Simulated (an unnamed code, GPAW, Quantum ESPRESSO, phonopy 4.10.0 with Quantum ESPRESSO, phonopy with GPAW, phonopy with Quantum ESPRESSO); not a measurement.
# SbP (Pm-3m): bases and programs for finite displacements

Wanted: supercells of SbP (Pm-3m) of one size, with several sources of forces.

Main program and level: Quantum ESPRESSO 7.5; DFT LDA, plane waves, GBRV ultrasoft pseudopotentials (first level).

The structure was built from a prototype and need not be the compound's stable phase.

## Step 1: The structure

It takes space group Pm-3m (No. 221, cubic). Conventional cell: a = 3.302 Å, b = 3.302 Å, c = 3.302 Å, α = 90.00°, β = 90.00°, γ = 90.00°. Nearest to Sb lie 8 P at 2.86 Å. P has 8 Sb at 2.86 Å nearest. Farther neighbours are not listed.

## Step 2: A probe with smearing

A cheap run with smearing and empty bands tells whether the crystal has a gap, which sets the smearing width and the k meshes later on.

This step: DFT LDA, scalar-relativistic, plane waves, PAW; PAW set soft_1 (unnamed code).

The input, input.yaml:

```yaml
crystal:
  lattice:
    - [3.30244, 0.0, 0.0]
    - [0.0, 3.30244, 0.0]
    - [0.0, 0.0, 3.30244]
  atoms:
    - { symbol: Sb, position: [0.0, 0.0, 0.0] }
    - { symbol: P, position: [0.5, 0.5, 0.5] }
kpoints:
  mp_grid: { grid: [6, 6, 6] }
hamiltonian:
  xc: lda
  pseudopotentials: { kind: paw, paw: { folder: soft_1 }, xc_functional: pbe }
scf:
  occupations: { method: gaussian, width: 0.1 }
output:
  forces: true
  stress: true
  eigenvalues: true
```

Command:

```bash
> dft run input.yaml --threads 8 --pin off --max-ram 17408MiB --backend cpu --events-out ev --progress --plain --runs-dir out
```

Numbers of over 12 decimals in the logs are rounded to 6 here.

The program printed:

```text
Engine: dft, aarch64-unknown-linux-gnu
Pseudopotentials: kind: paw
Pseudopotential: Sb, paw, valence charge 15, recommended cutoff 420 eV (normal), soft_1/Sb.paw
Pseudopotential: P, paw, valence charge 5, recommended cutoff 420 eV (normal), soft_1/P.paw
Functional definition: SPW92
  exchange = slater_x
  correlation = pw_c
Crystal: 2 atoms, lattice volume = 36.017 Å³
Basis set: ecut = 420 eV, 739 PW (Γ)
Bands: 14, of which v1, the nominal top of the filled ones, is band 10 counted from 1 (9 counted from 0)
Symmetry: 48 space group operations
Space group: Pm-3m (ITA 221), of the structure as read, at distance tolerance 3.3e-5 Å
k-points: 20 of 216
Non-local potential: Sb, projectors of the file, l = 0: 2, l = 1: 2, l = 2: 2, l = 3: 1
Non-local potential: P, projectors of the file, l = 0: 2, l = 1: 2, l = 2: 1
PAW form: soft (Blöchl's): semilocal exchange-correlation on the pseudo side does not see the compensation charge
[...]
E_ewald      = -1808.686684
  E_core_change = 0.676162  (= ΣΔE_core)
  E_smearing   = -0.012639  (= −TS)
  E_closure    = -0.000000  (closes the sum)
  Σ components = -7060.886551   (vs F -7060.886551, Δ=0.00e0)
--- Forces (eV/Å), atoms counted from 1 ---
  atom   1  Sb    -0.00000000    -0.00000000     0.00000000
  atom   2  P      0.00000000    -0.00000000     0.00000000
  max |Σ_I F_I| component: 1.84e-30 eV/Å
--- Stress (GPa, compression-positive) ---
        9.000654      -0.000000       0.000000
       -0.000000       9.000654       0.000000
        0.000000       0.000000       9.000654
  P = ⅓ Tr σ = 9.0007 GPa (90.007 kbar)
--- Band table (eV; the first three rows and the last of 20) ---
  k-point 0: bands = [... 6 lower, 8.9987, 11.0792, 11.0792, 11.0792, 16.4039, 16.4039, 20.9067, 20.9067]
  k-point 1: bands = [... 6 lower, 7.0961, 11.4532, 11.4532, 11.6192, 16.7156, 18.2521, 19.4953, 19.4953]
  k-point 2: bands = [... 6 lower, 4.1899, 12.5261, 12.5261, 12.6705, 16.6582, 16.9948, 16.9948, 17.6130]
  k-point 19: bands = [... 6 lower, 6.8410, 9.8403, 9.8403, 9.8403, 9.9816, 9.9816, 9.9816, 30.7297]
[key lines of the parts left out:]
SCF converged after 6 iterations
Free energy (F): -7060.886551 eV
Fermi energy:    13.583787 eV
```

Wall time 0.28 s (8 threads of Arm Neoverse V2, shared host); peak memory 0.34 GiB; 0.88 s of CPU time.

Numbers from this step:

| Item | Value |
| --- | --- |
| pressure | 9.001 GPa |
| volume per atom | 18.01 Å³ |
| gap on the k-mesh | 0 eV |

No gap opens on this mesh, so smearing is kept; the start stands at 9.0 GPa.

## Step 3: Relaxing the cell, Quantum ESPRESSO LDA

A level has its own equilibrium cell, which is sought here; levels that aren't relaxed below take the first one's cell. Plane waves with GBRV ultrasoft potentials: the basis doesn't move with the atoms and converges with the cutoff.

This step: DFT LDA, plane waves, GBRV ultrasoft pseudopotentials (Quantum ESPRESSO 7.5).

The input, relax.py:

```python
import os
import numpy as np
from ase.io import read, write
from ase.calculators.espresso import Espresso, EspressoProfile
from ase.constraints import FixSymmetry
from ase.optimize import BFGS
from ase.filters import FrechetCellFilter

def calculator(label):
    return Espresso(profile=EspressoProfile(command='mpirun -n 8 pw.x -nk 8', pseudo_dir=os.path.abspath('pseudo')), directory=label,
                    pseudopotentials={'Sb': 'Sb.upf', 'P': 'P.upf'}, kpts=(12, 12, 12),
                    input_data=dict(ecutwfc=54.0, ecutrho=324.0, occupations='smearing', smearing='fd', degauss=0.00735, conv_thr=1e-10,
                                    mixing_beta=0.7, electron_maxstep=200, tprnfor=True, tstress=True))

atoms = read('POSCAR')
atoms.set_constraint(FixSymmetry(atoms, symprec=1e-3))
atoms.calc = calculator('relax')
opt = BFGS(FrechetCellFilter(atoms), trajectory='relax.traj')
if not opt.run(fmax=0.002, steps=80):
    raise RuntimeError('relaxation not converged')
print('cell', atoms.cell.cellpar().round(4), 'volume per atom', round(atoms.get_volume() / len(atoms), 4))
```

The input, POSCAR:

```
Sb P 
 1.0000000000000000
     3.3024399999999998    0.0000000000000000    0.0000000000000000
     0.0000000000000000    3.3024399999999998    0.0000000000000000
     0.0000000000000000    0.0000000000000000    3.3024399999999998
 Sb  P  
   1   1
Direct
  0.0000000000000000  0.0000000000000000  0.0000000000000000
  0.5000000000000000  0.5000000000000000  0.5000000000000000
```

Command:

```bash
> python relax.py
```

The program printed:

```text
[clock times left out]
Step          Energy          fmax
BFGS:    0    -2722.041350        0.996636
BFGS:    1    -2722.078140        0.720657
BFGS:    2    -2722.121249        0.060117
BFGS:    3    -2722.121593        0.004183
BFGS:    4    -2722.121596        0.000000
cell [ 3.3946  3.3946  3.3946 90.     90.     90.    ] volume per atom 19.5586
```

Step by step:

```
step  energy less that of the first step (eV)  volume (Å³)
   1                                   0.0000        36.02
   2                                  -0.0368        36.79
   3                                  -0.0799        38.90
   4                                  -0.0802        39.10
   5                                  -0.0802        39.12
```

```
conventional cell, symmetrised  before  after  change
                         a (Å)   3.302  3.395  +2.8 %
                         b (Å)   3.302  3.395  +2.8 %
                         c (Å)   3.302  3.395  +2.8 %
              volume (Å³/atom)   18.01  19.56  +8.6 %
```

The relaxed structure:

```
CELL_PARAMETERS angstrom
3.39461 0.00000 0.00000
0.00000 3.39461 0.00000
0.00000 0.00000 3.39461
ATOMIC_POSITIONS crystal
Sb 0.00000 0.00000 0.00000
P 0.50000 0.50000 0.50000
```

Numbers from this step:

```yaml
volume_per_atom: 19.56 Å³
```

The cutoff is raised for this step, since the stress converges more slowly than the forces and a low one would shrink the cell.

## Step 4: Displaced cells, Quantum ESPRESSO LDA (own cell)

Moving one atom of a 2×2×2 supercell by 0.02 Å and reading all forces gives a row of force constants; symmetry keeps the number of cells small.

The input, forces.py:

```python
import os
import numpy as np
from ase.io import read, write
from ase.calculators.espresso import Espresso, EspressoProfile
from glob import glob

def calculator(label):
    return Espresso(profile=EspressoProfile(command='mpirun -n 8 pw.x -nk 8', pseudo_dir=os.path.abspath('pseudo')), directory=label,
                    pseudopotentials={'Sb': 'Sb.upf', 'P': 'P.upf'}, kpts=(5, 5, 5),
                    input_data=dict(ecutwfc=40.0, ecutrho=240.0, occupations='smearing', smearing='fd', degauss=0.00735, conv_thr=1e-10,
                                    mixing_beta=0.7, electron_maxstep=200, tprnfor=True, tstress=False))

forces = []
for name in sorted(glob('POSCAR-*')):
    atoms = read(name, format='vasp')
    atoms.calc = calculator(name.replace('POSCAR', 'disp'))
    forces.append(atoms.get_forces())
    print(name, 'energy', round(atoms.get_potential_energy(), 6), 'eV  largest force', round(float(abs(forces[-1]).max()), 5), 'eV/A', flush=True)
np.save('forces.npy', np.array(forces))
```

The input, POSCAR:

```
Sb P 
 1.0000000000000000
     3.3946070999999995    0.0000000000000000    0.0000000000000000
     0.0000000000000000    3.3946070999999995    0.0000000000000000
     0.0000000000000000    0.0000000000000000    3.3946070999999995
 Sb  P  
   1   1
Direct
  0.0000000000000000  0.0000000000000000  0.0000000000000000
  0.5000000000000000  0.5000000000000000  0.5000000000000000
```

The input, displace.py:

```python
import phonopy
from phonopy.interface.calculator import read_crystal_structure, write_supercells_with_displacements

cell, info = read_crystal_structure('POSCAR', interface_mode='vasp')
ph = phonopy.Phonopy(cell, supercell_matrix=[2, 2, 2], primitive_matrix='P')
ph.generate_displacements(distance=0.02)
write_supercells_with_displacements('vasp', ph.supercell, ph.supercells_with_displacements)
ph.save('phonopy_disp.yaml')
print(len(ph.supercells_with_displacements), 'displaced supercells of', len(ph.supercell), 'atoms')
```

Command:

```bash
> python displace.py
> python forces.py
```

The program printed:

```text
POSCAR-001 energy -21776.727562 eV  largest force 0.04923 eV/A
POSCAR-002 energy -21776.7278 eV  largest force 0.03246 eV/A
```

The largest force components lie between 0.032 and 0.049 eV/Å. The forces are taken at 40 Ry, well under the cutoff of the relaxation, so they carry a larger basis error.

## Step 5: Force constants by phonopy, Quantum ESPRESSO LDA (own cell)

Forces over shifts give the constants, symmetry fills in the rest, and the drift of the forces is removed so that the acoustic modes vanish at Γ. Only wavevectors that fit the supercell are exact.

The input, phonons.py:

```python
import numpy as np
import phonopy

ph = phonopy.load('phonopy_disp.yaml', produce_fc=False, is_nac=False)
f = np.load('forces.npy')
ph.forces = f - f.mean(axis=1, keepdims=True)
ph.produce_force_constants()
ph.symmetrize_force_constants()
ph.run_mesh([2, 2, 2], is_gamma_center=True)
for q, w, x in zip(ph.mesh.qpoints, ph.mesh.weights, ph.mesh.frequencies):
    print('q', np.round(q, 4), 'weight', w, 'THz', np.round(x, 3))
ph.run_mesh([15, 15, 15], is_gamma_center=True)
ph.run_thermal_properties(temperatures=[100, 300], cutoff_frequency=0.05)
for t, F, S, C in zip(*ph.thermal_properties.thermal_properties):
    print(f'T {t:.0f} K  F {F:.3f} kJ/mol  S {S:.3f} J/K/mol  Cv {C:.3f} J/K/mol')
```

Command:

```bash
> python phonons.py
```

The program printed:

```text
q [0. 0. 0.] weight 1 THz [-2.017 -2.017 -2.017 -0.    -0.     0.   ]
q [-0.5  0.   0. ] weight 3 THz [-2.549 -2.549 -0.826 -0.826  3.693  5.482]
q [-0.5 -0.5  0. ] weight 3 THz [-4.33  -2.29   1.215  1.215  2.543  2.543]
q [-0.5 -0.5 -0.5] weight 1 THz [3.037 3.037 3.037 5.546 5.546 5.546]
T 100 K  F 0.350 kJ/mol  S 34.095 J/K/mol  Cv 28.867 J/K/mol
T 300 K  F -10.458 kJ/mol  S 68.424 J/K/mol  Cv 32.514 J/K/mol
```

Numbers from this step:

* share of modes beyond 3i cm⁻¹ on the dense interpolated mesh: 0.3373
* lowest frequency on the path: -144.4 cm⁻¹
* highest optical zone-centre mode (no LO-TO term): -67.27 cm⁻¹
* lowest optical zone-centre mode: -67.27 cm⁻¹
* lowest mode on the q mesh (acoustic ones at the zone centre apart): -144.4 cm⁻¹

No LO-TO term; unit eigenvectors of the mass-weighted matrix. The modes at Γ (shares of kinetic energy by element, %) (negative means imaginary):

```
mode  frequency (cm⁻¹)  symmetry  Sb %  P %
   1             -67.3       T1u    20   80
   2             -67.3       T1u    20   80
   3             -67.3       T1u    20   80
   4               0.0       T1u    80   20
   5               0.0       T1u    80   20
   6               0.0       T1u    80   20
```

Displacements in mode 3 (-67.3 cm⁻¹), the largest set to 1:
```
Sb1  0.00  0.00 -0.25
P2   0.00  0.00  1.00
```

Frequencies (cm⁻¹) at each irreducible wavevector; negative means imaginary. Frequencies by wavevector:

```
 q (fractions)  star  mode 1  mode 2  mode 3  mode 4  mode 5  mode 6
         0 0 0     1  -67.27  -67.27  -67.27       0       0       0
      -0.5 0 0     3  -85.02  -85.02  -27.57  -27.57   123.2   182.9
   -0.5 -0.5 0     3  -144.4  -76.37   40.54   40.54   84.84   84.84
-0.5 -0.5 -0.5     1   101.3   101.3   101.3     185     185     185
```

Phonopy, no LO-TO term. Phonon branches along the path, in cm⁻¹:

```
    point  branch 1  branch 2  branch 3  branch 4  branch 5  branch 6
        Γ       -67       -67       -67         0         0         0
  halfway       -76       -76       -22       -22        83       123
        X       -85       -85       -28       -28       123       183
  halfway      -118       -57       -45        44       102       137
        M      -144       -76        40        40        85        85
  halfway       -99       -44        56        68        82        90
        Γ       -67       -67       -67         0         0         0
  halfway        48        48        51        73        75        75
        R       101       101       101       185       185       185
  halfway        44        45        47        50        97       138
        X       -85       -85       -28       -28       123       183
jump to R       101       101       101       185       185       185
  halfway        47        82        86        86       139       139
        M      -144       -76        40        40        85        85
```

The phonon branches as a text plot (rows in cm⁻¹):

```
    178 |      ***                            ***      *****
    164 |     *   *                         **  **         *
    151 |          *                             **   *     *
    137 |    *                             *       ***       *
    123 |   *  **** *                     *       *    ***  *
    110 |     *    * *                                *       *
     96 |    *      **    ***            *  **********    ***  *
     82 |  **         ********             *     * *       * *  *
     68 |                  ****        ****       **        * *
     55 |  *        ***  *******      ****         **          *
     41 | *        *  ***    ****    ***            *        *  *
     27 |                     * *   * **             *
     13 |*        *  *           * *                  *
      0 |*                       **                   *
    -14 | **     *             **     *
    -28 |   ******  *         **     *                 ***
    -41 |         *          *       *               *        *
    -55 | *        *       **   *   *                *
    -69 |***      * *** ***    *****                  *        **
    -83 |   ******     *     **                        ***    *
    -96 |        **
   -110 |          *        *
   -124 |           *      *
   -138 |            ******                                    **
         Γ      X      M          Γ            R        X|R     M
```

The phonon density of states has structure finer than the step of the table below, so its rows give means over 10 cm⁻¹, whole bins alone (the curve runs from -154 to 198 cm⁻¹). Peaks (cm⁻¹: height): P -71.8: 0.0226, -27.6: 0.0064, 49.7: 0.0130, 76.3: 0.00969, 94.0: 0.0179, 122.7: 0.0188, 136.0: 0.0192; Sb -27.6: 0.0204, 40.9: 0.0254, 63.0: 0.0355, 91.7: 0.0379.

Phonopy on the run's constants, 17x17x17 mesh, Gaussian sigma 2.5 cm-1. Table of phonon density of states by wavenumber; means over each step; values in 1/cm⁻¹/cell:

```
wavenumber (cm⁻¹)        P       Sb
             -140  0.00187        0
             -130  0.00403        0
             -120  0.00530   4.4e-6
             -110  0.00854   1.7e-5
             -100   0.0103   4.8e-5
              -90   0.0137   1.4e-4
              -80   0.0184   9.2e-4
              -70   0.0219  0.00542
              -60   0.0127  0.00926
              -50  0.00713   0.0113
              -40  0.00562   0.0139
              -30  0.00488   0.0190
              -20  0.00279   0.0144
              -10  0.00203  0.00777
                0   1.4e-4  0.00164
               10   9.0e-4  0.00476
               20  0.00458  0.00970
               30  0.00589   0.0117
               40  0.00851   0.0213
               50   0.0122   0.0215
               60   0.0112   0.0285
               70  0.00735   0.0224
               80  0.00746   0.0235
               90   0.0145   0.0348
              100   0.0159   0.0232
              110   0.0170   0.0100
              120   0.0172  0.00396
              130   0.0159   4.4e-4
              140   0.0156   2.0e-4
              150   0.0108   7.6e-5
              160  0.00752   3.1e-5
              170  0.00569   1.2e-5
              180  0.00243   3.5e-7
              190   1.1e-4        0
```

The thermal lines of the log leave the imaginary modes out and are not taken as results.

The lowest mode on the 2×2×2 mesh, acoustic ones at Γ apart, is imaginary, 144i cm⁻¹.

## Step 6: Forces on displaced supercells, GPAW LDA sz(dzp)

Atomic orbitals (sz(dzp)) on a grid make a smaller and less complete basis than plane waves.

This step: DFT LDA, scalar-relativistic, numerical atomic orbitals (sz(dzp)), GPAW PAW setups (GPAW 26.7.0).

The input, forces.py:

```python
import os
import numpy as np
from ase.io import read, write
from gpaw import GPAW, FermiDirac
from glob import glob
from ase.parallel import parprint, world

def calculator(label):
    return GPAW(mode='lcao', basis='sz(dzp)', h=0.14, xc='LDA', kpts={'size': (5, 5, 5), 'gamma': True},
                occupations=FermiDirac(0.1), convergence={'density': 1e-7}, maxiter=200, txt=label + '.txt')

forces = []
for name in sorted(glob('POSCAR-*')):
    atoms = read(name, format='vasp')
    atoms.calc = calculator(name.replace('POSCAR', 'disp'))
    forces.append(atoms.get_forces())
    parprint(name, 'energy', round(atoms.get_potential_energy(), 6), 'eV  largest force', round(float(abs(forces[-1]).max()), 5), 'eV/A', flush=True)
if world.rank == 0:
    np.save('forces.npy', np.array(forces))
```

POSCAR is that of step 4.

displace.py is that of step 4.

Command:

```bash
> python displace.py
> mpirun -n 8 gpaw python forces.py
```

The program printed:

```text
POSCAR-001 energy -62.922747 eV  largest force 0.10115 eV/A
POSCAR-002 energy -62.922906 eV  largest force 0.06491 eV/A
```

Worked out from the results:

```
net force left over, by displaced cell : 0.01269, 0.01337 eV/Å
```

The largest force components lie between 0.065 and 0.10 eV/Å. The forces don't sum to zero: up to 0.013 eV/Å is left over, a ripple of the grid that the frequencies inherit.

(Part 1 of 2 ends here.)

[Host names and launcher messages were left out of these logs when they were recorded.]

[Logs are printed without paths, hosts, clocks, repeated set-up lines and the standing remarks that a program may print on its own settings, such as how far it seeks lower states.]

[Hosts, paths, dates, database ids (printed as entryN), source tags and the programs' standing remarks are cut or masked in the printed files.]
